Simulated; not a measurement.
Records of electronic-structure calculations.

### 1T-BiTeBr bilayer (AA) in a perpendicular field

The cell holds 6 atoms: 2 Br, 2 Bi and 2 Te. Cell: a = 4.300 Å, b = 4.300 Å, c = 28.302 Å, α = 90.0°, β = 90.0°, γ = 120.0°. Regions: layer 1: 1T-BiTeBr, 3 atoms (1 Br, 1 Bi and 1 Te); layer 2: 1T-BiTeBr, 3 atoms (1 Br, 1 Bi and 1 Te). Vacuum lies along c.

```yaml
method: plane-wave DFT, r2SCAN-D4, built-in PAW (and 10 further levels or steps)
program: unnamed code
settings_of_one_run: cutoff 500 eV, 12×12×1 k-mesh, smearing width 0.02585 eV, 2 layers, stack 1T-BiTeBr bilayer (AA), PAW set soft 2
cost: 19 runs, 15 min in all on 4 threads of Intel Xeon Platinum 8488C (Sapphire Rapids), shared host (the runs of this entry)
notes: The program’s warnings: xc potential rough in thin density. Across the functionals the thickness runs from 11.04 to 11.34 Å; those runs use a coarser k-mesh, so they are to be compared with each other. Semilocal functionals give gaps that are too small, and excitons are not included. Spin-orbit coupling is left out, which matters for the bands of elements this heavy.
gap_without_field: 1.18 eV
ionisation_energy_upper_face: 5.16 eV
electron_affinity_upper_face: 3.99 eV
step_between_the_vacuum_levels: -1.61 eV
equivalent_conductor_thickness_atoms_held: 11.1 Å
equivalent_conductor_thickness_atoms_relaxed: 11.4 Å
equivalent_conductor_thickness_lda: 11.3 Å
equivalent_conductor_thickness_pbe: 11.3 Å
equivalent_conductor_thickness_r2scan: 11.1 Å
equivalent_conductor_thickness_hse06: 11.0 Å
```

The induced dipole equals that of a perfect conductor 11.06 Å thick, while the outer atoms lie 10.30 Å apart; an out-of-plane ε follows only once a thickness t is chosen, by 1 − 1/ε = 11.06 Å / t. The two faces differ: the vacuum level above lies 1.61 eV lower than the one below.

[Logs are printed without paths, hosts, clocks, repeated set-up lines and the standing remarks that a program may print on its own settings, such as how far it seeks lower states.]

[Hosts, paths, dates, database ids (printed as entryN), source tags and the programs' standing remarks are cut or masked in the printed files.]

[Maps of the electrostatic potential energy from the program leave out the sawtooth potential of an applied field or a dipole correction, so their vacuum need not be flat; planar profiles and work functions include it.]
